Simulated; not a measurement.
# Random rutile alloy of SiO2 and TiO2 (480 atoms): from LDA to hybrid functionals

What does exact exchange change in random rutile alloy of SiO2 and TiO2 (480 atoms)?

Main program and level: unnamed code; Kohn-Sham DFT, PBE, PAW (set soft_2), plane waves.

### 1. The starting structure

The cell holds 480 atoms: 133 Si, 320 O and 27 Ti. Cell: a = 16.996 Å, b = 16.996 Å, c = 13.573 Å, α = 90.0°, β = 90.0°, γ = 90.0°. It derives from SiO2 (rutile) and TiO2, repeated 4×4×5. Rutile SiO2, 4 x 4 x 5 conventional cells, 27 of 160 Si sites given to Ti at random (x = 0.169), lattice by Vegard's rule (cell 4.249, 4.249, 2.715, 90, 90, 90); not relaxed, displaced by a Gaussian of 0.02 Å.

Before any run, some limits are plain. The host structure and its lattice constant were typed by rule, without a check against the phase diagram. The Brillouin zone is sampled at Γ only, in a cell whose shortest periodic width is 14 Å.

### 2. Plane-wave single point

This run is the reference for what follows, at a cutoff of 420 eV.

input.yaml

```yaml
crystal:
  lattice:
    - [16.996, 0.0, 0.0]
    - [0.0, 16.996, 0.0]
    - [0.0, 0.0, 13.573]
  atoms:
    - { symbol: Si, position: [0.99988, 0.00057, 0.99968] }
    - { symbol: Si, position: [0.12476, 0.12602, 0.09878] }
    - { symbol: O, position: [0.078, 0.07572, 0.00195] }
    - { symbol: O, position: [0.1745, 0.17326, 0.00098] }
    - { symbol: O, position: [0.04802, 0.20272, 0.09972] }
    - { symbol: O, position: [0.20156, 0.04824, 0.10218] }
    - { symbol: Si, position: [0.99982, 0.999, 0.19865] }
    - { symbol: Si, position: [0.12489, 0.12607, 0.29987] }
    - { symbol: O, position: [0.07691, 0.07652, 0.19981] }
    - { symbol: O, position: [0.17411, 0.17368, 0.20063] }
    - { symbol: O, position: [0.04938, 0.20304, 0.30023] }
    - { symbol: O, position: [0.201, 0.04768, 0.29868] }
    - { symbol: Si, position: [0.0013, 0.9994, 0.39963] }
    - { symbol: Si, position: [0.1242, 0.12538, 0.49887] }
    - { symbol: O, position: [0.07583, 0.07743, 0.40207] }
    - { symbol: O, position: [0.17157, 0.17411, 0.40048] }
    - { symbol: O, position: [0.04691, 0.20569, 0.49972] }
    - { symbol: O, position: [0.20117, 0.04791, 0.49879] }
    - { symbol: Si, position: [0.0011, 0.00094, 0.60045] }
    - { symbol: Ti, position: [0.12505, 0.12515, 0.69965] }
    - { symbol: O, position: [0.07858, 0.07603, 0.59936] }
    - { symbol: O, position: [0.17428, 0.17307, 0.6006] }
    - { symbol: O, position: [0.04603, 0.20189, 0.69987] }
    - { symbol: O, position: [0.20165, 0.0491, 0.69986] }
    - { symbol: Si, position: [0.99917, 0.00053, 0.79942] }
    - { symbol: Si, position: [0.12319, 0.12541, 0.90261] }
    - { symbol: O, position: [0.07708, 0.07476, 0.80141] }
    - { symbol: O, position: [0.17307, 0.17276, 0.79898] }
    - { symbol: O, position: [0.04594, 0.20176, 0.90115] }
    - { symbol: O, position: [0.20329, 0.04912, 0.89973] }
    - { symbol: Si, position: [0.9985, 0.25106, 0.00083] }
    - { symbol: Si, position: [0.12609, 0.3759, 0.10256] }
    [... 442 atom lines left out ...]
    - { symbol: Si, position: [0.75064, 0.75035, 0.79937] }
    - { symbol: Si, position: [0.87533, 0.87539, 0.8999] }
    - { symbol: O, position: [0.82504, 0.82819, 0.79979] }
    - { symbol: O, position: [0.92376, 0.92241, 0.79798] }
    - { symbol: O, position: [0.79966, 0.95403, 0.8995] }
    - { symbol: O, position: [0.9514, 0.79985, 0.89997] }
kpoints:
  mp_grid: { grid: [1, 1, 1] }
hamiltonian:
  xc: pbe
scf:
  occupations: { method: fixed }
output:
  forces: true
  stress: true
  populations: true
  dos:
    method: { smearing: { sigma: 0.08 } }
    de: 0.1
    projected: { site_lists: { O: [O], Si: [Si], Ti: [Ti] } }
  eigenvalues: true
  write_density: true
  write_potential: true
  volumetric_format: npy
```

The run is started by

```console
$ dft run input.yaml --threads 32 --pin off --max-ram 92160MiB --backend cuda --events-out ev --progress --plain --runs-dir out --max-vram 78GiB
```

Numbers of over 12 decimals in the logs are rounded to 6 here.

What it wrote:

```text
Engine: dft, aarch64-unknown-linux-gnu
Pseudopotentials: kind: paw
Pseudopotential: Si, paw, valence charge 4, recommended cutoff 420 eV (normal), Si.paw
Pseudopotential: O, paw, valence charge 6, recommended cutoff 420 eV (normal), O.paw
Pseudopotential: Ti, paw, valence charge 12, recommended cutoff 420 eV (normal), Ti.paw
[... 5 lines on functional and potentials left out ...]
device memory: the entry about to start is reckoned to put 18.3 GiB on a device that reports 182.5 GiB free (of which the cap on the GPU budget leaves the run 78.0 GiB)
GPU FFT provider: cuFFT
GPU libraries: cuBLAS 13.8.1, cuFFT 12.4.0, cuSOLVER 12.3.2
GPU matrix products: emulated (plane waves: as basis.precision tells), large ones in fixed point in workspaces of 1.00 GiB
Crystal: 480 atoms, lattice volume = 3920.751 Å³
Basis set: ecut = 420 eV, 76613 PW (Γ), exchange–correlation on 240×240×192 points (8 copies of the dense FFT grid, shifted against one another)
Bands: 1868, of which v1, the nominal top of the filled ones, is band 1388 counted from 1 (1387 counted from 0)
Symmetry: 1 space group operations
Space group: P1 (ITA 1), of the structure as read, at distance tolerance 1.6e-4 Å
k-points: 1
[... 7 lines on functional and potentials left out ...]
Initial density: superposition of atomic densities (neutral atoms: chi_scale 0, normalization atom), corrected by the library's trained network
Initial wavefunctions: pseudopotential atomic-orbital guess
GPU buffer pool allocated for 1382400 grid points (all kernels)
GPU transforms: local potential and band sums: pruned to the plane-wave sphere, on 120×120×90
Functional: x = pbe(κ = 0.804, μ = 0.219515), c = pbe(β = 0.066725)
SCF iter   1: F=—  HF=-334054.032018 eV  |F-HF|=—  |Δ(HF+E_count)|=         —  Δρ=4.28e-3  dr2=9.86e-1  ethr=1.77e-3  ⟨swp⟩=5.0  Hψ=6671  notcnv=0  defer=473
preconditioner: auto → Resta (q_TF=auto, 2.576 Å⁻¹)  ε∞=4.3  [insulator: Δε(μ)=2.629 eV  Ē_g=16.449 eV  n_scr=1122 (ndim 8)  ℏωp=30.0 eV  f_vac=0.000  ε∞_Penn≈4.3]
SCF iter   2: F=—  HF=-334053.802904 eV  |F-HF|=—  |Δ(HF+E_count)|=   2.29e-1  Δρ=2.24e-3  dr2=2.10e-1  ethr=3.55e-5  ⟨swp⟩=3.0  Hψ=2786  notcnv=0  defer=478
SCF iter   3: F=—  HF=-334053.786514 eV  |F-HF|=—  |Δ(HF+E_count)|=   1.64e-2  Δρ=9.65e-4  dr2=4.79e-2  ethr=7.58e-6  ⟨swp⟩=4.0  Hψ=2716  notcnv=0  defer=478
SCF iter   4: F=—  HF=-334053.771292 eV  |F-HF|=—  |Δ(HF+E_count)|=   1.52e-2  Δρ=3.13e-4  dr2=3.84e-3  ethr=1.72e-6  ⟨swp⟩=3.0  Hψ=2764  notcnv=0  defer=478
SCF iter   5: F=—  HF=-334053.770982 eV  |F-HF|=—  |Δ(HF+E_count)|=   3.10e-4  Δρ=1.72e-4  dr2=8.93e-4  ethr=1.38e-7  ⟨swp⟩=3.0  Hψ=2784  notcnv=0  defer=478
SCF iter   6: F=—  HF=-334053.770958 eV  |F-HF|=—  |Δ(HF+E_count)|=   2.48e-5  Δρ=4.28e-5  dr2=5.00e-5  ethr=3.22e-8  ⟨swp⟩=2.0  Hψ=2781  notcnv=0  defer=478
SCF iter   7: F=—  HF=-334053.774395 eV  |F-HF|=—  |Δ(HF+E_count)|=   3.44e-3  Δρ=2.02e-5  dr2=1.28e-5  ethr=1.80e-9  ⟨swp⟩=2.0  Hψ=3248  notcnv=0  defer=477
SCF iter   8: F=—  HF=-334053.774395 eV  |F-HF|=—  |Δ(HF+E_count)|=   6.75e-7  Δρ=7.00e-6  dr2=1.55e-6  ethr=4.59e-10  ⟨swp⟩=2.0  Hψ=2774  notcnv=0  defer=477
SCF iter   9: F=—  HF=-334053.774396 eV  |F-HF|=—  |Δ(HF+E_count)|=   5.45e-7  Δρ=3.32e-6  dr2=3.59e-7  ethr=5.59e-11  ⟨swp⟩=2.0  Hψ=2782  notcnv=0  defer=477
SCF iter  10: F=-334053.774396 eV  HF=-334053.774396 eV  |F-HF|=4.07e-9  |Δ(HF+E_count)|=   3.84e-8  Δρ=9.45e-7  dr2=2.37e-8  ethr=3.60e-12  ⟨swp⟩=26.0  Hψ=16701  notcnv=0
SCF 1 converged in 10 iterations: F = -334053.774396 eV  dr2 = 2.37e-8
  greatest PAW one-centre occupation: 0.999 electrons in one spin orbital (limit 2), on the Ti atom at site 223 (counted from 0), in its partial waves of l = 0
SCF converged after 10 iterations
Free energy (F): -334053.774396 eV
Harris-Foulkes:  -334053.774396 eV  (|F-HF|=4.07e-9)
Internal energy: -334053.774396 eV  (E = F + TS)
E sigma→0 (E₀):  -334053.774396 eV
Fermi energy:    10.399178 eV
--- Per-component energies (eV) ---
  E_band       = -257.462932
  E_kinetic    = 71210.663055
  E_local      = -135300.891742  (includes V_loc(G=0)·N_el)
  E_nonlocal   = 18349.605700
  E_hartree    = 51242.412703
  E_xc         = -34081.921464
  E_vxc        = -40372.223704  (∫ρ·V_xc dr)
  E_paw        = -147293.217793  (= ΣΔE_a)
  E_vpaw       = -16630.254816  (= ΣTr[D̂ρ^β])
  E_aug_tail   = 0.824678  (compensation charges beyond the density's cutoff)
  E_ewald      = -158181.249534
  E_smearing   = -0.000000  (= −TS)
  E_closure    = -0.000000  (closes the sum)
  Σ components = -334053.774396   (vs F -334053.774396, Δ=0.00e0)
--- Forces (eV/Å), atoms counted from 1 ---
[... 480 lines of forces left out ...]
  max |Σ_I F_I| component: 3.77e-5 eV/Å
--- Stress (GPa, compression-positive) ---
       14.366469      -0.130113      -0.094895
       -0.130113      14.173251      -0.063728
       -0.094895      -0.063728      16.856002
  P = ⅓ Tr σ = 15.1319 GPa (151.319 kbar)
--- Band table (eV) ---
[... left out ...]
--- Löwdin populations: 480 sites ---
  site symbol       q [e]
[... 480 lines, one an atom, left out ...]
  spilling = 0.009999 (of n_electrons = 2776.000000)
```

The job ended after 7.1 s (1 × NVIDIA GB200 with 32 threads of Arm Neoverse V2, shared host; peak memory 2.4 GiB).

Reading the cycles: dr2 is the Hartree energy of the density residual (eV), the measure of convergence; HF is the Harris–Foulkes estimate of the energy, which meets the free energy F at convergence.

That memory is the host's; the program planned up to 18.3 GiB on the GPU. Forces of this run were stored rounded, and per-atom blocks of the log weren't kept.

Read from the output:

```yaml
free_energy: -334053.7744 eV
free_energy_per_atom: -695.9454 eV/atom
scf_cycles: 10
pressure: 15.13 GPa
r_m_s_force_component: 1.51 eV/Å
longest_force: 6.746 eV/Å
fermi_energy: 10.4 eV
spacing_of_highest_filled_and_lowest_empty_level: 2.429 eV
spilling_of_the_projection: 0.009999
```

The r.m.s. force component of 1.5 eV/Å and the pressure of 15 GPa set the scale for the differences below.

### 3. Functional HSE06

HSE06 mixes in a quarter of exact exchange at short range, which counters self-interaction, at a higher cost.

This step: Kohn-Sham DFT, HSE06, PAW (set soft_2), plane waves.

Edit input.yaml of step 2 so:

```diff
@@ -10,3 +10,3 @@
 hamiltonian:
-  xc: pbe
+  xc: hse06
 scf:
@@ -22,4 +22 @@
   eigenvalues: true
-  write_density: true
-  write_potential: true
-  volumetric_format: npy
```

What it wrote:

```text
Warning: output.stress: scf.convergence.dr2_threshold = 1e-7 eV (the SCF's general default) is looser than the 1.6e-9 eV advised for a printed stress (1e-10 eV for each atom of the cell: 480, of which 16 are counted). What an SCF threshold leaves in a stress goes as its square root, and in the free energy as the threshold itself, and one threshold admits the most on a small cell: [...]
Warning: output.stress: scf.exx.energy_threshold = 1e-6 eV is looser than the 1.6e-7 eV advised for a stress under a hybrid functional (1e-8 eV for each atom of the cell: 480, of which 16 are counted). Every SCF of the exchange loop can meet its threshold on dr2 while the loop round them stops early: [...]
[...]
davidson cushion auto → on  (no smearing: the cushion is to keep the highest requested band from converging to the state above it; pin scf.eigensolver.cushion to override)
[...]
Crystal: 480 atoms, lattice volume = 3920.751 Å³
Basis set: ecut = 420 eV, 76613 PW (Γ), exchange–correlation on 240×240×192 points (8 copies of the dense FFT grid, shifted against one another)
Bands: 1868, of which v1, the nominal top of the filled ones, is band 1388 counted from 1 (1387 counted from 0)
Symmetry: 1 space group operations
[...]
k-points: 1
[...]
SCF iter   1: F=—  HF=-334054.890468 eV  |F-HF|=—  |Δ(HF+E_count)|=         —  Δρ=4.20e-3  dr2=9.54e-1  ethr=1.77e-3  ⟨swp⟩=13.0  Hψ=9576  notcnv=0
[...]
SCF iter   2: F=—  HF=-334054.953552 eV  |F-HF|=—  |Δ(HF+E_count)|=   6.31e-2  Δρ=3.43e-3  dr2=7.22e-1  ethr=3.44e-5  ⟨swp⟩=7.0  Hψ=6171  notcnv=0  defer=1
[...]
SCF iter   6: F=-334054.817348 eV  HF=-334054.817427 eV  |F-HF|=7.93e-5  |Δ(HF+E_count)|=   3.63e-4  Δρ=9.59e-5  dr2=2.40e-4  ethr=2.36e-8  ⟨swp⟩=5.0  Hψ=5745  notcnv=0
SCF 1 stopped early in 6 iterations: F = -334054.817348 eV  dr2 = 2.40e-4
[...]
Exchange kernel: α = 0.2500, screened, ω = 0.2079 Å⁻¹, Wigner–Seitz truncation, v(0) = 1029.7990 eV·Å³, q-mesh 1×1×1, nearest image of the exchange supercell L = 13.57 Å, pair-density grid 90×90×72, without the augmentation charges, whose exchange is taken in its separable form (sized by the pseudopotential files, [...]
Frozen-core exchange: fock
SCF iter   1: F=—  HF=-334093.035328 eV  |F-HF|=—  |Δ(HF+E_count)|=         —  Δρ=1.62e-2  dr2=1.35e1  ethr=8.65e-8  ⟨swp⟩=12.0  Hψ=14675  notcnv=0  reapply=1
[...]
SCF iter   2: F=—  HF=-334090.458215 eV  |F-HF|=—  |Δ(HF+E_count)|=    2.58e0  Δρ=1.15e-2  dr2=6.77e0  ethr=8.65e-8  ⟨swp⟩=9.0  Hψ=11213  notcnv=0
[...]
SCF iter   7: F=-334090.151990 eV  HF=-334090.152058 eV  |F-HF|=6.83e-5  |Δ(HF+E_count)|=   3.67e-4  Δρ=9.79e-5  dr2=2.52e-4  ethr=6.62e-8  ⟨swp⟩=4.0  Hψ=4553  notcnv=0
SCF 2 stopped early in 7 iterations: F = -334090.151990 eV  dr2 = 2.52e-4
  Residual-converged pass: ⟨swp⟩=4.0  Hψ=5702  notcnv=0  max |occ|·‖R‖ = 4.1e-6 eV (tolerance 6.7e-6 eV)  dr2=2.51e-4  dr2_onsite=1.71e-5  max |Δocc| = 0.0e0
[...]
hybrid outer 1: dexx = +1.310e0 eV, tail = 2.30e-3 eV
[...]
Frozen-core exchange: fock
SCF iter   1: F=—  HF=-334090.128951 eV  |F-HF|=—  |Δ(HF+E_count)|=         —  Δρ=9.58e-5  dr2=4.09e-4  ethr=4.15e-7  ⟨swp⟩=5.0  Hψ=4392  notcnv=0
[...]
SCF iter   7: F=-334090.128881 eV  HF=-334090.128881 eV  |F-HF|=1.16e-9  |Δ(HF+E_count)|=   2.00e-8  Δρ=3.79e-7  dr2=3.95e-9  ethr=4.71e-11 (applied; sched 2.95e-12)  ⟨swp⟩=2.0  Hψ=4114  notcnv=0
SCF 3 converged in 7 iterations: F = -334090.128881 eV  dr2 = 3.95e-9
[...]
hybrid outer 2: dexx = +2.509e-5 eV, tail = 3.73e-7 eV, Δε = 7.24e-3 eV (about 1.10e-4 eV left of the loop's levels), ΔF = 2.93e-2 eV/Å (tail 2.18e-3)
[...]
Frozen-core exchange: fock
SCF iter   1: F=—  HF=-334090.128881 eV  |F-HF|=—  |Δ(HF+E_count)|=         —  Δρ=1.41e-6  dr2=4.99e-8  ethr=6.72e-11  ⟨swp⟩=12.0  Hψ=7336  notcnv=0  reapply=1
[...]
SCF iter   2: F=-334090.128881 eV  HF=-334090.128881 eV  |F-HF|=1.46e-9  |Δ(HF+E_count)|=   1.44e-8  Δρ=4.22e-7  dr2=3.43e-9  ethr=4.71e-11 (applied; sched 1.65e-12)  ⟨swp⟩=2.0  Hψ=4114  notcnv=0
SCF 4 converged in 2 iterations: F = -334090.128881 eV  dr2 = 3.43e-9
[...]
hybrid SCF converged: 3 outer / 16 inner (+6 warm-up), last move |dexx| = 9.66e-9 eV, tail = 7.96e-9 eV
Stability not checked: this state was not tested for a lower state beside it, because the functional holds exact exchange (a hybrid, or Hartree-Fock), whose exchange loop this test does not read (fock_operator; see scf.lower_state_search)
Free energy (F): -334090.128881 eV
Frozen-core exchange: fock
[...]
Internal energy: -334090.128881 eV  (E = F + TS)
E sigma→0 (E₀):  -334090.128881 eV
Fermi energy:    9.097439 eV
[...]
Σ components = -334090.128881   (vs F -334090.128881, Δ=0.00e0)
--- Forces (eV/Å), atoms counted from 1 ---
[... 480 lines of forces left out ...]
  max |Σ_I F_I| component: 3.09e-5 eV/Å
--- Stress (GPa, compression-positive) ---
        4.217055      -0.149488      -0.055780
       -0.149488       4.015290      -0.075135
       -0.055780      -0.075135       4.802531
  P = ⅓ Tr σ = 4.3450 GPa (43.450 kbar)
--- Band table (eV) ---
[... left out ...]
--- Löwdin populations: 480 sites ---
  site symbol       q [e]
[... 480 lines, one an atom, left out ...]
  spilling = 0.010199 (of n_electrons = 2776.000000)
```

The job ended after 3.3 min (1 × NVIDIA GB200 with 32 threads; peak memory 38 GiB).

That memory is the host's.

The program notes that the exchange threshold is loose for the stress and the SCF threshold is loose for the stress.

Forces differ from the reference by 82 meV/Å r.m.s., 5.4 % of their size; the pressure by -11 GPa and the gap by +1.9 eV. It took 3.3 min and 22 cycles; the reference's time can't be set against it, since the two runs asked for unlike analyses.

Numbers from this run:

```
free energy                                      : -334090.1289 eV
free energy per atom                             : -696.0211 eV/atom
SCF cycles                                       : 22
pressure                                         : 4.345 GPa
r.m.s. force component                           : 1.538 eV/Å
longest force                                    : 6.747 eV/Å
Fermi energy                                     : 9.097 eV
gap (highest filled to lowest empty level) : 4.33 eV
spilling of the projection                       : 0.0102
```

Length of the force by element:

| element | coordination | atoms | mean length of the force (eV/Å) | spread | least | most |
| --- | --- | --- | --- | --- | --- | --- |
| O | all | 320 | 2.46 | 1.93 | 0.132 | 6.75 |
| Si | all | 133 | 1.08 | 0.458 | 0.127 | 2.43 |
| Ti | all | 27 | 1.72 | 0.702 | 0.270 | 3.18 |

Löwdin charges by element (they lack the spilled electrons, 0.059 e an atom on average):

```
element  coordination  atoms  mean charge (e)  spread   least    most
      O           all    320           -0.731  0.0194  -0.758  -0.654
     Si           all    133             1.67   0.008    1.65    1.69
     Ti           all     27             1.50  0.0206    1.44    1.52
```

Charge against the make-up of the first shell:

```csv
Ti neighbours of O,atoms,mean charge (e)
0,179,-0.744
1,120,-0.72
2,21,-0.689
```

States in the cell by windows of 1 eV, zero at the Fermi level; some projections on atomic orbitals stand beside the total:

| from (eV) | to (eV) | total | O p | Si p |
| --- | --- | --- | --- | --- |
| -10 | -9 | 92.4 | 60.7 | 5.9 |
| -9 | -8 | 92.3 | 63.5 | 9.9 |
| -8 | -7 | 154.9 | 113.5 | 25.5 |
| -7 | -6 | 186.2 | 141.0 | 25.5 |
| -6 | -5 | 202.1 | 160.6 | 19.9 |
| -5 | -4 | 232.5 | 195.0 | 16.3 |
| -4 | -3 | 271.4 | 245.0 | 8.0 |
| -3 | -2 | 278.0 | 259.5 | 3.8 |
| -2 | -1 | 277.4 | 267.0 | 1.8 |
| -1 | 0 | 67.7 | 66.0 | 0.4 |
| 0 | 1 | 1.2 | 1.2 | 0.0 |
| 1 | 4 | 0.0 | 0.0 | 0.0 |
| 4 | 5 | 24.8 | 1.6 | 0.4 |

The curve was stored every 0.100 eV, coarse against its broadening of 0.08 eV, so these counts are rough.

With fixed occupations the program's Fermi level is the highest filled level; weight inside the gap is the broadening of levels at its edges.

Between -26 and -10 eV lie 703 more states.

The stored curve holds about 2560 of the 2776 electrons; the rest, give or take the few that broadening carries across the Fermi level, lie in deeper levels below its range.

Not all projections were asked for or kept, so they needn't add up to the total.

The levels nearest the highest filled one (over half full), pooled over k-points and spins:

| level less the highest filled one (eV) | occupation |
| --- | --- |
| -0.481 | 2 |
| -0.442 | 2 |
| -0.370 | 2 |
| -0.355 | 2 |
| -0.349 | 2 |
| 0 | 2 |
| 4.33 | 0 |
| 4.52 | 0 |
| 4.62 | 0 |
| 4.67 | 0 |
| 4.72 | 0 |
| 4.77 | 0 |

### 4. Functional r2SCAN (500 eV)

The meta-GGA r2SCAN uses the kinetic energy density as well as the density and its gradient. Besides, the cutoff goes from 420 to 500 eV.

This step: Kohn-Sham DFT, r2SCAN, PAW (set soft_2), plane waves.

Edit input.yaml of step 3 so:

```diff
@@ -10,3 +10,3 @@
 hamiltonian:
-  xc: hse06
+  xc: r2scan
 scf:
```

What it wrote:

```text
[...]
GPU FFT provider: cuFFT
GPU libraries: cuBLAS 13.8.1, cuFFT 12.4.0, cuSOLVER 12.3.2
[...]
Crystal: 480 atoms, lattice volume = 3920.751 Å³
Basis set: ecut = 500 eV, 99525 PW (Γ), exchange–correlation on 500×500×400 points (64 copies of the dense FFT grid, shifted against one another)
Bands: 1868, of which v1, the nominal top of the filled ones, is band 1388 counted from 1 (1387 counted from 0)
Symmetry: 1 space group operations
[...]
k-points: 1
[...]
GPU buffer pool allocated for 1562500 grid points (all kernels)
[...]
SCF iter   1: F=—  HF=-335059.348503 eV  |F-HF|=—  |Δ(HF+E_count)|=         —  Δρ=1.54e-2  dr2=1.06e1  dr2_τ=3.98e1  ethr=1.77e-3  ⟨swp⟩=5.0  Hψ=6901  notcnv=0  defer=473
[...]
SCF iter   9: F=—  HF=-335078.597290 eV  |F-HF|=—  |Δ(HF+E_count)|=   3.18e-7  Δρ=3.32e-6  dr2=3.35e-7  dr2_τ=5.49e-8  ethr=8.33e-11  ⟨swp⟩=2.0  Hψ=2763  notcnv=0  defer=477
SCF iter  10: F=-335078.597290 eV  HF=-335078.597290 eV  |F-HF|=2.59e-8  |Δ(HF+E_count)|=   5.32e-8  Δρ=1.22e-6  dr2=4.80e-8  dr2_τ=8.17e-9  ethr=3.60e-12  ⟨swp⟩=19.0  Hψ=11814  notcnv=0
SCF 1 converged in 10 iterations: F = -335078.597290 eV  dr2 = 4.80e-8
[...]
SCF converged after 10 iterations
Free energy (F): -335078.597290 eV
[...]
Internal energy: -335078.597290 eV  (E = F + TS)
E sigma→0 (E₀):  -335078.597290 eV
Fermi energy:    10.007549 eV
[...]
Σ components = -335078.597290   (vs F -335078.597290, Δ=0.00e0)
--- Forces (eV/Å), atoms counted from 1 ---
[... 480 lines of forces left out ...]
  max |Σ_I F_I| component: 3.75e-5 eV/Å
--- Stress (GPa, compression-positive) ---
        6.131107      -0.136284      -0.064709
       -0.136285       5.924986      -0.077610
       -0.064708      -0.077610       7.661096
  P = ⅓ Tr σ = 6.5724 GPa (65.724 kbar)
--- Band table (eV) ---
[... left out ...]
--- Löwdin populations: 480 sites ---
  site symbol       q [e]
[... 480 lines, one an atom, left out ...]
  spilling = 0.010016 (of n_electrons = 2776.000000)
```

The job ended after 8.3 s (1 × NVIDIA GB200 with 32 threads; peak memory 2.9 GiB; 28 s of CPU time).

That memory is the host's; the program planned up to 22.7 GiB on the GPU.

Forces differ from the reference by 78 meV/Å r.m.s., 5.2 % of their size; the pressure by -8.6 GPa and the gap by +0.51 eV.

(Continued in part 2 of 3.)

[Logs are printed without paths, hosts, clocks, repeated set-up lines and the standing remarks that a program may print on its own settings, such as how far it seeks lower states.]

[Hosts, paths, dates, database ids (printed as entryN), source tags and the programs' standing remarks are cut or masked in the printed files.]
